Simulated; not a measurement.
# What other settings do to the phonons of ZnIn2 (built on the sites of a database entry of MgB2), part 2 of 2

Wanted: the effect of changed and faulty phonon settings on ZnIn2 (built on the sites of a database entry of MgB2).

DFT PBEsol, scalar-relativistic, plane waves, norm-conserving pseudopotentials.

So far. Step 2 (Zone-centre response): Before it was imposed, the acoustic sum rule was missed by 1.9e-4 eV/Å². Small misses are needed for a sound result but don't prove that mesh and cutoff are converged. The lowest optical mode is imaginary, 35.4i cm⁻¹, so the energy falls along it. Step 3 (The dispersion): Symmetry leaves 2 wavevectors to solve. The lowest mode among them, the acoustic zeros apart, lies at Γ and is imaginary, 35.4i cm⁻¹, so the energy falls along it.

The structure was built from a prototype and need not be the compound's stable phase.

**4. Test: SCF threshold 1e-05 eV**

The change under test: SCF threshold 1e-05 eV. Left out, the threshold of a response run is 1e-10 eV or tighter, since second derivatives need a tighter ground state than energies do; the typed value is looser. Against the base run the input also has a cap on SCF iterations.

The input, input.yaml:

```yaml
crystal:
  lattice:
    - [5.149492037, 4.0657e-06, 0.0]
    - [-2.5747495395, 4.4595888878, 0.0]
    - [0.0, 0.0, 2.9900494017]
  atoms:
    - { symbol: Zn, position: [0.0, 0.0, 0.0] }
    - { symbol: In, position: [0.3333333333, 0.6666666667, 0.5] }
    - { symbol: In, position: [0.6666666667, 0.3333333333, 0.5] }
kpoints:
  mp_grid: { grid: [12, 12, 16] }
hamiltonian:
  xc: pbesol
  pseudopotentials: { kind: nc }
scf:
  occupations: { method: methfessel_paxton, width: 0.2 }
  max_iter: 100
  convergence: { dr2_threshold: 1.0e-05 }
output:
  eigenvalues: true
phonons:
  method: dfpt
  qmesh: [1, 1, 2]
  temperatures: { t_max: 1000, t_step: 50 }
  qpath:
    path:
      - [[0.0, 0.0, 0.0], [0.5, 0.0, 0.0], [0.33333333, 0.33333333, 0.0], [0.0, 0.0, 0.0], [0.0, 0.0, 0.5], [0.5, 0.0, 0.5], [0.33333333, 0.33333333, 0.5], [0.0, 0.0, 0.5]]
      - [[0.5, 0.0, 0.5], [0.5, 0.0, 0.0]]
      - [[0.33333333, 0.33333333, 0.5], [0.33333333, 0.33333333, 0.0]]
    npoints: 10
```

Run with:

```
$ dft run input.yaml --threads 8 --pin off --max-ram 14336MiB --backend cpu --events-out ev --progress --plain --runs-dir out
```

Numbers of over 12 decimals in the logs are rounded to 6 here.

The log of the run:

```text
Warning: phonons: the dynamical matrix that this run interpolates holds no multipole term above the dipole-dipole one, and a site of this crystal is no centre of inversion, so its interpolated transverse optical and acoustic branches and sound speeds can stay off near Gamma, and the density of states and the thermodynamics with them. What a run solves at a wave vector of phonons.qpoints, Gamma apart, where the deck admits one, is free of this, and under fd what a larger phonons.supercell samples
Engine: dft, aarch64-unknown-linux-gnu
Pseudopotentials: kind: nc
Pseudopotential: Zn, nc, valence charge 20, recommended cutoff 1142.878222 eV (normal), Zn.nc.paw (PseudoDojo's, or run here from an input of PseudoDojo's: the run reads no file of this project's for it)
Pseudopotential: In, nc, valence charge 13, recommended cutoff 952.398519 eV (normal), In.nc.paw (PseudoDojo's, or run here from an input of PseudoDojo's: the run reads no file of this project's for it)
Functional definition: PBEsol
  exchange = pbesol_x
  correlation = pbesol_c
Crystal: 3 atoms, lattice volume = 68.665 Å³
Basis set: ecut = 1142.878222 eV, 6035 PW (Γ), exchange–correlation on 120×120×72 points (8 copies of the dense FFT grid, shifted against one another)
Bands: 28, of which v1, the nominal top of the filled ones, is band 23 counted from 1 (22 counted from 0)
Symmetry: 24 space group operations
k-points: 171 of 2304
Non-local potential: Zn, projectors of the file, l = 0: 2, l = 1: 2, l = 2: 2
Non-local potential: In, projectors of the file, l = 0: 2, l = 1: 2, l = 2: 2
Initial density: superposition of atomic densities (chi_scale 0.1, normalization cell, long waves kept (reshape's long-wave potential 0.00 eV rms))
Initial wavefunctions: pseudopotential atomic-orbital guess
Functional: x = pbesol(κ = 0.804, μ = 0.123457), c = pbesol(β = 0.046)
SCF iter   1: F=—  HF=-9292.566672 eV  |F-HF|=—  |Δ(HF+E_count)|=         —  Δρ=2.07e-2  dr2=3.52e-1  ethr=3.10e-3  ⟨swp⟩=5.2  Hψ=18474  notcnv=0
preconditioner: auto → Kerker (q_TF=auto, 2.552 Å⁻¹)  [metal: Δε(μ)=0.009 eV  Ē_g=13.606 eV  σ=0.200 eV  W_gap=0.04  n_scr=26 (ndim 8)  ℏωp=27.6 eV  f_vac=0.000  D(μ)=1.05/eV (n_scr^D=6)]
SCF iter   2: F=—  HF=-9292.473497 eV  |F-HF|=—  |Δ(HF+E_count)|=   9.32e-2  S|Δr|=    0.00e0  Δρ=1.22e-2  dr2=1.24e-1  ethr=7.65e-4  ⟨swp⟩=1.0  Hψ=6176  notcnv=0
SCF iter   3: F=—  HF=-9292.437208 eV  |F-HF|=—  |Δ(HF+E_count)|=   3.63e-2  S|Δr|=    0.00e0  Δρ=3.91e-3  dr2=4.97e-3  ethr=2.70e-4  ⟨swp⟩=2.2  Hψ=6896  notcnv=0  defer=1
SCF iter   4: F=—  HF=-9292.437067 eV  |F-HF|=—  |Δ(HF+E_count)|=   1.41e-4  S|Δr|=    0.00e0  Δρ=2.19e-3  dr2=1.50e-3  ethr=1.08e-5  ⟨swp⟩=2.2  Hψ=7896  notcnv=0  defer=4
SCF iter   5: F=—  HF=-9292.436589 eV  |F-HF|=—  |Δ(HF+E_count)|=   4.78e-4  S|Δr|=    0.00e0  Δρ=6.24e-4  dr2=1.00e-4  ethr=3.27e-6  ⟨swp⟩=2.4  Hψ=8320  notcnv=0  defer=7
SCF iter   6: F=—  HF=-9292.436585 eV  |F-HF|=—  |Δ(HF+E_count)|=   4.25e-6  S|Δr|=    0.00e0  Δρ=2.69e-4  dr2=2.75e-5  ethr=2.18e-7  ⟨swp⟩=2.6  Hψ=8364  notcnv=0  defer=6
SCF iter   7: F=-9292.436578 eV  HF=-9292.436580 eV  |F-HF|=1.00e-6  |Δ(HF+E_count)|=   5.35e-6  S|Δr|=    0.00e0  Δρ=6.16e-5  dr2=1.69e-6  ethr=2.17e-8  ⟨swp⟩=19.4  Hψ=59067  notcnv=0
SCF 1 converged in 7 iterations: F = -9292.436578 eV  dr2 = 1.69e-6
[...]
SCF 2 converged in 2 iterations: F = -9292.436579 eV  dr2 = 4.70e-7
phonons: the bands overlap, so this run is a metal and interpolates without the dipole-dipole term. If the crystal is really an insulator or semiconductor, its LO-TO splitting is missing
NSCF: frozen V_eff on 171 k-points
WARN: eigensolver did not converge (k=57): 1 band(s) unlocked after 2 eigensolves, warm-restarted (20 sweeps on the last) at ethr=2.09e-12 eV (storage-precision floor; scheduled 1.00e-12 eV) (lowest unlocked band 27, counted from 0; max residual 1.10e-5 eV among the unlocked bands, 1.10e-5 eV over every band; other slots of this pass that fall short are told together in one closing line; warning suppressed until the next SCF loop or pass starts)
WARN: eigensolver did not converge in 2 slots of this pass, the one above among them; of largest residual over every band (k=65): 1 band(s) unlocked (lowest unlocked band 27, counted from 0; max residual 9.41e-4 eV among the unlocked bands, 9.41e-4 eV over every band); of lowest unlocked band (k=57): band 27
NSCF: frozen V_eff on 666 k-points
DFPT response loops at q = (0, 0, 0) (fractional): preconditioner auto → Kerker (q_TF=auto, 2.552 Å⁻¹) (partly filled bands, converged f_vac=0.000); β = 1.00, the filter's whole step (`scf.mixing.beta` (0.50) is not read by the response loops under this deck's `scf.mixing.preconditioner`; to damp them name `kerker` or `kerker_dos`, under which they read `scf.mixing.beta`, and type it under 1.00, their step now; both keys bind the ground state too); Broyden in place of MSR1
```

The job ended after 2.8 min (8 threads of Arm Neoverse V2, shared host; peak memory 6.5 GiB).

The run was cut off at the time limit after its SCF cycle had converged; no result of it is taken.

The program's message: “Warning: phonons: the dyna”

The fault put into the input: an SCF threshold too loose for phonons.

**5. Summary of results**

| Item | Value |
| --- | --- |
| highest optical mode at the zone centre (no LO-TO term), base | 123 cm⁻¹ |
| lowest optical zone-centre mode, base | -35.4 cm⁻¹ |

What this shows: With SCF threshold 1e-05 eV the run was stopped at its time limit after 168 s, which says nothing on the setting. The base run itself has imaginary modes: it ran to its end, but the structure is not a minimum. The q mesh is too sparse to interpolate, so only the solved wavevectors are given. With no gap, or one that is small against the smearing, the frequencies hang on the k mesh and the smearing, most of all near Kohn anomalies. A phonon run warned that its eigensolver left some bands unconverged in a pass. The starting cell was built on a prototype and not taken from a measurement, so the phase need not exist. These are harmonic frequencies at zero temperature: anharmonic shifts, linewidths and thermal expansion are left out.

[Logs are printed without paths, hosts, clocks, repeated set-up lines and the standing remarks that a program may print on its own settings, such as how far it seeks lower states.]

[Hosts, paths, dates, database ids (printed as entryN), source tags and the programs' standing remarks are cut or masked in the printed files.]
